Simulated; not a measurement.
# Calculated records

```
! title: RbSnBi: relaxing a made-up structure
! method: DFT, r2SCAN, plane-wave PAW, files of the set soft_1, scalar-relativistic, no spin, cell and ions relaxed at zero pressure; PAW set soft_1 (and 1 further level or step)
! program: unnamed code
! settings of one run: cutoff 500 eV, 6×6×3 k-mesh, Fermi-Dirac occupations, smearing width 0.05 eV, PAW set soft 1
! cost: 2 runs, 50 s in all on 4 threads of Arm Neoverse V1, shared host (the runs of this entry)
! notes: Bands cross the Fermi level, so it is a metal or semimetal at this level. Spin-orbit coupling is left out, which can matter for elements this heavy.
! space group, relaxed: P6_3/mmc
! conventional cell: a = 5.765, b = 5.765, c = 7.285 Å; α = 90.0°, β = 90.0°, γ = 120.0°
! volume per atom: 34.95 Å³ (guess 42.18)
CELL_PARAMETERS angstrom
5.76504 0.00000 0.00000
-2.88252 4.99268 0.00000
0.00000 0.00000 7.28483
ATOMIC_POSITIONS crystal
Bi 0.00000 0.00000 0.00000
Bi 0.00000 0.00000 0.50000
Sn 0.33333 0.66667 0.25000
Sn 0.66667 0.33333 0.75000
Rb 0.33333 0.66667 0.75000
Rb 0.66667 0.33333 0.25000
```

[Logs are printed without paths, hosts, clocks, repeated set-up lines and the standing remarks that a program may print on its own settings, such as how far it seeks lower states.]

[Hosts, paths, dates, database ids (printed as entryN), source tags and the programs' standing remarks are cut or masked in the printed files.]
